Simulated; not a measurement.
# What Sn2Ge (model cell, started as cuprite) distorts into, part 2 of 3

Aim: this structure of Sn2Ge (model cell, started as cuprite) is to be tested for unstable modes, and one is followed downhill.

DFT LDA, scalar-relativistic, plane waves, PAW.

So far, highest frequency on the path or at a solved wavevector (cm⁻¹): step 2 (the dispersion) 256. Also lowest frequency on the path (cm⁻¹): step 2 -103.

The structure was built from a prototype and need not be the compound's stable phase.

**5. Energy along the mode, all amplitudes (two of the runs are shown above)**

An imaginary frequency means negative curvature, so the energy should fall and then rise again as anharmonic terms take over.

This step gave:

* depth at the lowest point sampled: 136.7 meV/atom
* largest atomic shift at that point: 0.6 Å

The energy from the parent by largest atomic shift:

| largest atomic shift (Å) | energy from the parent (meV/atom) |
| --- | --- |
| 0.000 | 0 |
| 0.040 | -0.907 |
| 0.080 | -3.58 |
| 0.140 | -10.7 |
| 0.220 | -25.8 |
| 0.320 | -51.9 |
| 0.450 | -93.2 |
| 0.600 | -137 |

Displacement at unit largest shift by atom:

| atom | x (Å) | y (Å) | z (Å) | size |
| --- | --- | --- | --- | --- |
| Ge1 | 0.000 | 0.000 | 0.000 | 0.000 |
| Ge2 | 0.000 | 0.000 | 0.000 | 0.000 |
| Ge3 | 0.000 | 0.000 | 0.000 | 0.000 |
| Ge4 | 0.000 | 0.000 | 0.000 | 0.000 |
| Sn5 | 0.707 | -0.707 | 0.000 | 1.000 |
| Sn6 | -0.707 | 0.707 | 0.000 | 1.000 |
| Sn7 | -0.707 | 0.707 | 0.000 | 1.000 |
| Sn8 | 0.707 | -0.707 | 0.000 | 1.000 |
| Sn9 | 0.000 | 0.000 | 0.000 | 0.000 |
| Sn10 | 0.000 | 0.000 | 0.000 | 0.000 |
| Sn11 | 0.000 | 0.000 | 0.000 | 0.000 |
| Sn12 | 0.000 | 0.000 | 0.000 | 0.000 |

The lowest of the steps tried is the last one, at 0.6 Å, 137 meV/atom below the parent; the bottom of the well need not coincide with a step.

**6. Relaxing from the distorted cell**

Starting from the lowest point found, all atoms and the cell are let go, so that strain and other modes of the same symmetry can join in.

The input, input.yaml:

```yaml
crystal:
  lattice:
    - [5.87551948, 0.0, 0.0]
    - [0.0, 5.87551948, 0.0]
    - [0.0, 0.0, 11.75103896]
  atoms:
    - { symbol: Ge, position: [0.0, 0.0, 0.5] }
    - { symbol: Ge, position: [0.0, 0.0, 0.0] }
    - { symbol: Ge, position: [0.5, 0.5, 0.25] }
    - { symbol: Ge, position: [0.5, 0.5, 0.75] }
    - { symbol: Sn, position: [0.3222087758, 0.1777912242, 0.125] }
    - { symbol: Sn, position: [0.1777912242, 0.3222087758, 0.625] }
    - { symbol: Sn, position: [0.6777912242, 0.8222087758, 0.125] }
    - { symbol: Sn, position: [0.8222087758, 0.6777912242, 0.625] }
    - { symbol: Sn, position: [0.75, 0.25, 0.375] }
    - { symbol: Sn, position: [0.75, 0.25, 0.875] }
    - { symbol: Sn, position: [0.25, 0.75, 0.375] }
    - { symbol: Sn, position: [0.25, 0.75, 0.875] }
kpoints:
  mp_grid: { grid: [6, 6, 4] }
hamiltonian:
  xc: lda
scf:
  occupations: { method: methfessel_paxton, width: 0.2 }
output:
  forces: true
  stress: true
  eigenvalues: true
relax:
  adjacent_minimum: "off"
  f_tol: 0.002
  max_steps: 120
  cell: { stress_tol: 0.03 }
```

The run is started by

```bash
dft run input.yaml --threads 8 --pin off --max-ram 14336MiB --backend cpu --events-out ev --progress --plain --runs-dir out
```

Numbers of over 12 decimals in the logs are rounded to 6 here.

Output:

```text
[...]
Crystal: 12 atoms, lattice volume = 405.666 Å³
Basis set: ecut = 420 eV, 7891 PW (Γ)
Bands: 101, of which v1, the nominal top of the filled ones, is band 84 counted from 1 (83 counted from 0)
Symmetry: 8 space group operations
[...]
k-points: 39 of 144
[...]
SCF iter   1: F=—  HF=-63891.258800 eV  |F-HF|=—  |Δ(HF+E_count)|=         —  Δρ=5.29e-3  dr2=7.63e-2  ethr=1.77e-3  ⟨swp⟩=6.8  Hψ=16835  notcnv=0
[...]
SCF iter   8: F=-63891.227137 eV  HF=-63891.227137 eV  |F-HF|=1.85e-9  |Δ(HF+E_count)|=   3.04e-8  S|Δr|=    0.00e0  Δρ=1.05e-6  dr2=4.65e-9  ethr=5.95e-11  ⟨swp⟩=4.8  Hψ=11837  notcnv=0
SCF 1 converged in 8 iterations: F = -63891.227137 eV  dr2 = 4.65e-9
[...]
relax step   1: F+E_penalty+E_count = -63891.22713741 eV  Δ(F+E_penalty+E_count) = +0.000e0 eV  max|allowed force component| = 4.483e-1 eV/Å  Δτ_max = 0.0000 Å  P = -0.478 GPa  Ω = 405.666 Å³  (8 SCF iters, dr2 threshold 1.00e-7 eV, accepted)
Crystal: 12 atoms, lattice volume = 394.820 Å³
Basis set: ecut = 420 eV, 7749 PW (Γ)
[...]
SCF iter   6: F=-63891.547542 eV  HF=-63891.547543 eV  |F-HF|=9.41e-7  |Δ(HF+E_count)|=   1.39e-5  S|Δr|=    0.00e0  Δρ=1.35e-5  dr2=9.37e-7  ethr=7.14e-10  ⟨swp⟩=7.6  Hψ=20875  notcnv=0
SCF 2 converged in 6 iterations: F = -63891.547542 eV  dr2 = 9.37e-7
relax step   2: F+E_penalty+E_count = -63891.54754172 eV  Δ(F+E_penalty+E_count) = -3.204e-1 eV  max|allowed force component| = 8.538e-1 eV/Å  Δτ_max = 0.1951 Å  P = +0.748 GPa  Ω = 394.820 Å³  energy of the carried Pulay correction = +1.691e-3 eV  (6 SCF iters, dr2 threshold 1.20e-6 eV, accepted)
Crystal: 12 atoms, lattice volume = 390.771 Å³
Basis set: ecut = 420 eV, 7599 PW (Γ)
[...]
SCF iter   6: F=-63892.257906 eV  HF=-63892.257906 eV  |F-HF|=2.86e-7  |Δ(HF+E_count)|=   1.09e-6  S|Δr|=    0.00e0  Δρ=6.93e-6  dr2=1.95e-7  ethr=7.14e-10  ⟨swp⟩=8.6  Hψ=18962  notcnv=0
SCF 3 converged in 6 iterations: F = -63892.257906 eV  dr2 = 1.95e-7
relax step   3: F+E_penalty+E_count = -63892.25790572 eV  Δ(F+E_penalty+E_count) = -7.104e-1 eV  max|allowed force component| = 3.122e-1 eV/Å  Δτ_max = 0.0445 Å  P = +0.152 GPa  Ω = 390.771 Å³  energy of the carried Pulay correction = +2.334e-3 eV  (6 SCF iters, dr2 threshold 1.20e-6 eV, accepted)
[... from here on, the SCF cycles and remarks between the steps are left out ...]
relax step   4: F+E_penalty+E_count = -63892.86697421 eV  Δ(F+E_penalty+E_count) = -6.091e-1 eV  max|allowed force component| = 3.284e-1 eV/Å  Δτ_max = 0.0998 Å  P = +0.193 GPa  Ω = 382.099 Å³  energy of the carried Pulay correction = +3.734e-3 eV  (6 SCF iters, dr2 threshold 1.20e-6 eV, accepted)
relax step   5: F+E_penalty+E_count = -63893.52975898 eV  Δ(F+E_penalty+E_count) = -6.628e-1 eV  max|allowed force component| = 3.098e-1 eV/Å  Δτ_max = 0.1383 Å  P = -0.141 GPa  Ω = 371.785 Å³  energy of the carried Pulay correction = +5.439e-3 eV  (6 SCF iters, dr2 threshold 1.20e-6 eV, accepted)
relax step   6: F+E_penalty+E_count = -63894.03298805 eV  Δ(F+E_penalty+E_count) = -5.032e-1 eV  max|allowed force component| = 2.830e-1 eV/Å  Δτ_max = 0.1283 Å  P = -0.137 GPa  Ω = 358.472 Å³  energy of the carried Pulay correction = +7.709e-3 eV  (6 SCF iters, dr2 threshold 1.20e-6 eV, accepted)
relax step   7: F+E_penalty+E_count = -63894.41813489 eV  Δ(F+E_penalty+E_count) = -3.851e-1 eV  max|allowed force component| = 2.504e-1 eV/Å  Δτ_max = 0.1263 Å  P = -0.119 GPa  Ω = 345.192 Å³  energy of the carried Pulay correction = +1.005e-2 eV  (6 SCF iters, dr2 threshold 1.20e-6 eV, accepted)
relax step   8: F+E_penalty+E_count = -63894.70410441 eV  Δ(F+E_penalty+E_count) = -2.860e-1 eV  max|allowed force component| = 2.621e-1 eV/Å  Δτ_max = 0.1950 Å  P = +0.316 GPa  Ω = 330.579 Å³  energy of the carried Pulay correction = +1.273e-2 eV  (6 SCF iters, dr2 threshold 1.20e-6 eV, accepted)
relax step   9: F+E_penalty+E_count = -63895.06926040 eV  Δ(F+E_penalty+E_count) = -3.652e-1 eV  max|allowed force component| = 2.722e-1 eV/Å  Δτ_max = 0.1933 Å  P = -0.232 GPa  Ω = 322.460 Å³  energy of the carried Pulay correction = +1.427e-2 eV  (6 SCF iters, dr2 threshold 1.20e-6 eV, accepted)
relax step  10: F+E_penalty+E_count = -63895.29576911 eV  Δ(F+E_penalty+E_count) = -2.265e-1 eV  max|allowed force component| = 3.620e-1 eV/Å  Δτ_max = 0.1954 Å  P = +0.078 GPa  Ω = 312.300 Å³  energy of the carried Pulay correction = +1.624e-2 eV  (6 SCF iters, dr2 threshold 1.20e-6 eV, accepted)
relax step  11: F+E_penalty+E_count = -63895.56646975 eV  Δ(F+E_penalty+E_count) = -2.707e-1 eV  max|allowed force component| = 1.902e-1 eV/Å  Δτ_max = 0.1964 Å  P = -0.663 GPa  Ω = 313.363 Å³  energy of the carried Pulay correction = +1.603e-2 eV  (6 SCF iters, dr2 threshold 1.20e-6 eV, accepted)
relax step  12: F+E_penalty+E_count = -63895.71751475 eV  Δ(F+E_penalty+E_count) = -1.510e-1 eV  max|allowed force component| = 1.074e-2 eV/Å  Δτ_max = 0.1951 Å  P = +0.197 GPa  Ω = 306.444 Å³  energy of the carried Pulay correction = +1.740e-2 eV  (6 SCF iters, dr2 threshold 1.20e-6 eV, accepted)
relax step  13: F+E_penalty+E_count = -63895.44300083 eV  Δ(F+E_penalty+E_count) = +2.745e-1 eV  max|allowed force component| = 7.780e-2 eV/Å  Δτ_max = 0.0544 Å  P = -0.756 GPa  Ω = 316.109 Å³  energy of the carried Pulay correction = +1.549e-2 eV  (6 SCF iters, dr2 threshold 6.71e-7 eV, rejected (line search))
relax step  14: F+E_penalty+E_count = -63895.72095695 eV  Δ(F+E_penalty+E_count) = -3.442e-3 eV  max|allowed force component| = 5.162e-3 eV/Å  Δτ_max = 0.0067 Å  P = -0.211 GPa  Ω = 308.060 Å³  energy of the carried Pulay correction = +1.707e-2 eV  (9 SCF iters, accepted)
relax step  15: F+E_penalty+E_count = -63895.72158410 eV  Δ(F+E_penalty+E_count) = -6.271e-4 eV  max|allowed force component| = 3.968e-3 eV/Å  Δτ_max = 0.0019 Å  P = +0.077 GPa  Ω = 307.056 Å³  energy of the carried Pulay correction = +1.727e-2 eV  (4 SCF iters, dr2 threshold 2.29e-7 eV, accepted)
relax step  16: F+E_penalty+E_count = -63895.72181789 eV  Δ(F+E_penalty+E_count) = -2.338e-4 eV  max|allowed force component| = 1.661e-3 eV/Å  Δτ_max = 0.0012 Å  P = -0.005 GPa  Ω = 307.215 Å³  energy of the carried Pulay correction = +1.724e-2 eV  (3 SCF iters, dr2 threshold 1.25e-7 eV, accepted)
relax step  17: F+E_penalty+E_count = -63896.19889250 eV  Δ(F+E_penalty+E_count) = -4.771e-1 eV  max|allowed force component| = 2.438e-2 eV/Å  Δτ_max = 0.0000 Å  P = +1.879 GPa  Ω = 307.215 Å³  stress off target by 5.47e0 GPa  SCF on the basis re-selected at this cell (its energy is not comparable with the rows above)  (8 SCF iters)
relax step  18: F+E_penalty+E_count = -63896.46799068 eV  Δ(F+E_penalty+E_count) = -2.691e-1 eV  max|allowed force component| = 6.406e-2 eV/Å  Δτ_max = 0.0342 Å  P = +0.766 GPa  Ω = 310.690 Å³  energy of the carried Pulay correction = -7.179e-4 eV  (5 SCF iters, dr2 threshold 1.20e-6 eV, accepted)
relax step  19: F+E_penalty+E_count = -63896.53987366 eV  Δ(F+E_penalty+E_count) = -7.188e-2 eV  max|allowed force component| = 4.819e-2 eV/Å  Δτ_max = 0.0299 Å  P = -0.028 GPa  Ω = 314.372 Å³  energy of the carried Pulay correction = -1.484e-3 eV  (6 SCF iters, dr2 threshold 1.20e-6 eV, accepted)
relax step  20: F+E_penalty+E_count = -63896.54499824 eV  Δ(F+E_penalty+E_count) = -5.125e-3 eV  max|allowed force component| = 8.586e-3 eV/Å  Δτ_max = 0.0184 Å  P = -0.017 GPa  Ω = 314.387 Å³  energy of the carried Pulay correction = -1.492e-3 eV  (5 SCF iters, dr2 threshold 1.45e-7 eV, accepted)
relax step  21: F+E_penalty+E_count = -63896.54521419 eV  Δ(F+E_penalty+E_count) = -2.159e-4 eV  max|allowed force component| = 1.008e-3 eV/Å  Δτ_max = 0.0059 Å  P = +0.107 GPa  Ω = 313.700 Å³  energy of the carried Pulay correction = -1.353e-3 eV  (6 SCF iters, dr2 threshold 7.27e-9 eV, accepted)
relax step  22: F+E_penalty+E_count = -63896.54529369 eV  Δ(F+E_penalty+E_count) = -7.950e-5 eV  max|allowed force component| = 9.927e-4 eV/Å  Δτ_max = 0.0002 Å  P = +0.001 GPa  Ω = 314.307 Å³  energy of the carried Pulay correction = -1.477e-3 eV  (4 SCF iters, dr2 threshold 3.20e-8 eV, accepted)
relax step  23: F+E_penalty+E_count = -63896.54762069 eV  Δ(F+E_penalty+E_count) = -2.327e-3 eV  max|allowed force component| = 9.669e-4 eV/Å  Δτ_max = 0.0000 Å  P = +0.006 GPa  Ω = 314.307 Å³  stress off target by 3.48e-2 GPa  SCF on the basis re-selected at this cell (its energy is not comparable with the rows above)  (6 SCF iters)
relax step  24: F+E_penalty+E_count = -63896.54764911 eV  Δ(F+E_penalty+E_count) = -2.842e-5 eV  max|allowed force component| = 1.318e-4 eV/Å  Δτ_max = 0.0003 Å  P = -0.000 GPa  Ω = 314.336 Å³  energy of the carried Pulay correction = -3.237e-6 eV  (5 SCF iters, dr2 threshold 3.03e-9 eV, accepted)
[...]
SCF iter   5: F=-63896.547652 eV  HF=-63896.547652 eV  |F-HF|=0.00e0  |Δ(HF+E_count)|=  5.09e-11  S|Δr|=    0.00e0  Δρ=3.79e-8  dr2=4.58e-12  ethr=1.00e-12  ⟨swp⟩=7.1  Hψ=14264  notcnv=0
SCF 25 converged in 5 iterations: F = -63896.547652 eV  dr2 = 4.58e-12
relax step  25: F+E_penalty+E_count = -63896.54765208 eV  Δ(F+E_penalty+E_count) = -2.972e-6 eV  max|allowed force component| = 1.349e-4 eV/Å  Δτ_max = 0.0000 Å  P = -0.000 GPa  Ω = 314.336 Å³  stress off target by 5.06e-3 GPa  SCF on the basis re-selected at this cell (its energy is not comparable with the rows above)  (5 SCF iters)
[...]
SCF converged after 5 iterations
[...]
Free energy (F): -63896.547652 eV
[...]
Internal energy: -63896.544272 eV  (E = F + TS)
E sigma→0 (E₀):  -63896.546807 eV
Entropy (-TS):   -0.003380 eV (-0.282 meV/atom)
Fermi energy:    9.547735 eV
Step filling:    the computed levels leave a gap of 0.0087 eV = 0.0 smearing widths at the electron count; against every level under it full and every level over it empty, smearing changes F+E_penalty+E_count by -2.030 meV and its σ→0 estimate by -1.185 meV
[...]
--- Forces (eV/Å), atoms counted from 1 ---
  atom   1  Ge    -0.00000000     0.00000000     0.00000816
  atom   2  Ge     0.00000000    -0.00000000     0.00000816
  atom   3  Ge     0.00000000    -0.00000000    -0.00000816
  atom   4  Ge    -0.00000000     0.00000000    -0.00000816
  atom   5  Sn    -0.00013492     0.00013492    -0.00000000
  atom   6  Sn     0.00013492    -0.00013492     0.00000000
  atom   7  Sn     0.00013492    -0.00013492     0.00000000
  atom   8  Sn    -0.00013492     0.00013492    -0.00000000
  atom   9  Sn     0.00000000     0.00000000     0.00000000
  atom  10  Sn     0.00000000     0.00000000     0.00000000
  atom  11  Sn     0.00000000     0.00000000     0.00000000
  atom  12  Sn     0.00000000     0.00000000     0.00000000
  max |Σ_I F_I| component: 2.08e-17 eV/Å
--- Stress (GPa, compression-positive) ---
        0.001105      -0.003953      -0.000000
       -0.003953       0.001105      -0.000000
       -0.000000      -0.000000      -0.002802
  P = ⅓ Tr σ = -0.0002 GPa (-0.002 kbar)
--- Band table (eV; the first three rows and the last of 39) ---
  k-point 0: bands = [... 80 lower, 7.2245, 8.1470, 9.4445, 10.1092, 10.4136, 10.5897, 11.5673, 11.6902, ... 13 higher]
  k-point 1: bands = [... 80 lower, 7.3937, 8.4660, 8.6740, 9.0368, 10.2924, 10.5045, 10.5745, 10.8299, ... 13 higher]
  k-point 2: bands = [... 80 lower, 7.8227, 7.8227, 8.5586, 8.5586, 9.3148, 9.3148, 10.1380, 10.1380, ... 13 higher]
  k-point 38: bands = [... 80 lower, 8.0123, 8.0123, 8.1880, 8.1880, 9.9685, 9.9685, 10.1096, 10.1096, ... 13 higher]
--- Relaxed structure (22 steps of the walk, 21 accepted, 3 SCFs on fresh bases) ---
  F+E_penalty+E_count = -63896.54765208 eV   max|allowed force component| = 1.349e-4 eV/Å   (the final SCF, on the basis selected at the relaxed cell)
  cell:  # Å, volume = 314.3356 Å³
    - [6.174006, -2.047473, 0.0]
    - [-2.047473, 6.174006, 0.0]
    - [0.0, 0.0, 9.265277]
  atoms:
    - { symbol: Ge, position: [-2.2989204803978744e-19, 4.1288304280055095e-19, 0.375000] }
    - { symbol: Ge, position: [-2.298920480397865e-19, 4.128830428005513e-19, -0.125000] }
    - { symbol: Ge, position: [0.5, 0.5, 0.375000] }
    - { symbol: Ge, position: [0.5, 0.5, 0.875000] }
    - { symbol: Sn, position: [0.346550, 0.153450, 0.125] }
    - { symbol: Sn, position: [0.153450, 0.346550, 0.625000] }
    - { symbol: Sn, position: [0.653450, 0.846550, 0.125] }
    - { symbol: Sn, position: [0.846550, 0.653450, 0.625000] }
    - { symbol: Sn, position: [0.75, 0.250000, 0.375] }
    - { symbol: Sn, position: [0.75, 0.250000, 0.875000] }
    - { symbol: Sn, position: [0.250000, 0.75, 0.375] }
    - { symbol: Sn, position: [0.250000, 0.75, 0.875000] }
```

The job ended after 5.5 min (8 threads of Arm Neoverse V2, shared host; peak memory 2.6 GiB; 44 min of CPU time).

The steps of the relaxation (22 of 25):

| step | energy less that of the first step (eV) | largest force component (eV/Å) | pressure (GPa) | volume (Å³) |
| --- | --- | --- | --- | --- |
| 1 | 0.0000 | 0.4483 | -0.48 | 405.67 |
| 2 | -0.3204 | 0.8538 | 0.75 | 394.82 |
| 3 | -1.0308 | 0.3122 | 0.15 | 390.77 |
| 4 | -1.6398 | 0.3284 | 0.19 | 382.10 |
| 6 | -2.8059 | 0.2830 | -0.14 | 358.47 |
| 7 | -3.1910 | 0.2504 | -0.12 | 345.19 |
| 8 | -3.4770 | 0.2621 | 0.32 | 330.58 |
| 9 | -3.8421 | 0.2722 | -0.23 | 322.46 |
| 10 | -4.0686 | 0.3620 | 0.08 | 312.30 |
| 11 | -4.3393 | 0.1902 | -0.66 | 313.36 |
| 12 | -4.4904 | 0.0107 | 0.20 | 306.44 |
| 14 | -4.4938 | 0.0052 | -0.21 | 308.06 |
| 15 | -4.4944 | 0.0040 | 0.08 | 307.06 |
| 16 | -4.4947 | 0.0017 | -0.01 | 307.22 |
| 17* | -4.9718 | 0.0244 | 1.88 | 307.22 |
| 18 | -5.2409 | 0.0641 | 0.77 | 310.69 |
| 19 | -5.3127 | 0.0482 | -0.03 | 314.37 |
| 20 | -5.3179 | 0.0086 | -0.02 | 314.39 |
| 22 | -5.3182 | 0.0010 | 0.00 | 314.31 |
| 23* | -5.3205 | 0.0010 | 0.01 | 314.31 |
| 24 | -5.3205 | 0.0001 | 0.00 | 314.34 |
| 25* | -5.3205 | 0.0001 | 0.00 | 314.34 |

Relaxation steps marked * repeat the geometry before them on a plane-wave basis chosen anew for their cell, so energy and pressure can jump there. Other such steps can lie between the rows shown. Relaxation step 13 was tried and not accepted.

The run keeps the 8 symmetry operations that it works with, so distortions that break them were not tested.

| cell as run | before | after | change |
| --- | --- | --- | --- |
| a (Å) | 5.876 | 6.505 | +10.7 % |
| b (Å) | 5.876 | 6.505 | +10.7 % |
| c (Å) | 11.751 | 9.265 | -21.2 % |
| γ (°) | 90.00 | 126.69 | +40.8 % |
| volume (Å³/atom) | 33.81 | 26.19 | -22.5 % |

The atoms that moved most (Å, as changes of fractional coordinates times the final cell):

| atom | dx | dy | dz | length |
| --- | --- | --- | --- | --- |
| Ge3 | 0.000 | 0.000 | 1.158 | 1.158 |
| Ge2 | 0.000 | 0.000 | -1.158 | 1.158 |
| Ge1 | 0.000 | 0.000 | -1.158 | 1.158 |
| Ge4 | 0.000 | 0.000 | 1.158 | 1.158 |
| Sn5 | 0.200 | -0.200 | 0.000 | 0.283 |
| Sn6 | -0.200 | 0.200 | 0.000 | 0.283 |
| Sn7 | -0.200 | 0.200 | 0.000 | 0.283 |
| Sn8 | 0.200 | -0.200 | 0.000 | 0.283 |

Final coordinates:

```xyz
12
Lattice="6.1740 -2.0475 0.0000 -2.0475 6.1740 0.0000 0.0000 0.0000 9.2653" Properties=species:S:1:pos:R:3 pbc="T T T"
Ge    0.0000    0.0000    3.4745
Ge    0.0000    0.0000   -1.1582
Ge    2.0633    2.0633    3.4745
Ge    2.0633    2.0633    8.1071
Sn    1.8254    0.2378    1.1582
Sn    0.2378    1.8254    5.7908
Sn    2.3011    3.8887    1.1582
Sn    3.8887    2.3011    5.7908
Sn    4.1186    0.0079    3.4745
Sn    4.1186    0.0079    8.1071
Sn    0.0079    4.1186    3.4745
Sn    0.0079    4.1186    8.1071
```

This step gave:

- pressure: -1.97e-4 GPa
- volume per atom: 26.19 Å³

The distorted start has space group Ccce; the relaxation ends in Fmmm.

(Continued in part 3 of 3.)

[Logs are printed without paths, hosts, clocks, repeated set-up lines and the standing remarks that a program may print on its own settings, such as how far it seeks lower states.]

[Hosts, paths, dates, database ids (printed as entryN), source tags and the programs' standing remarks are cut or masked in the printed files.]
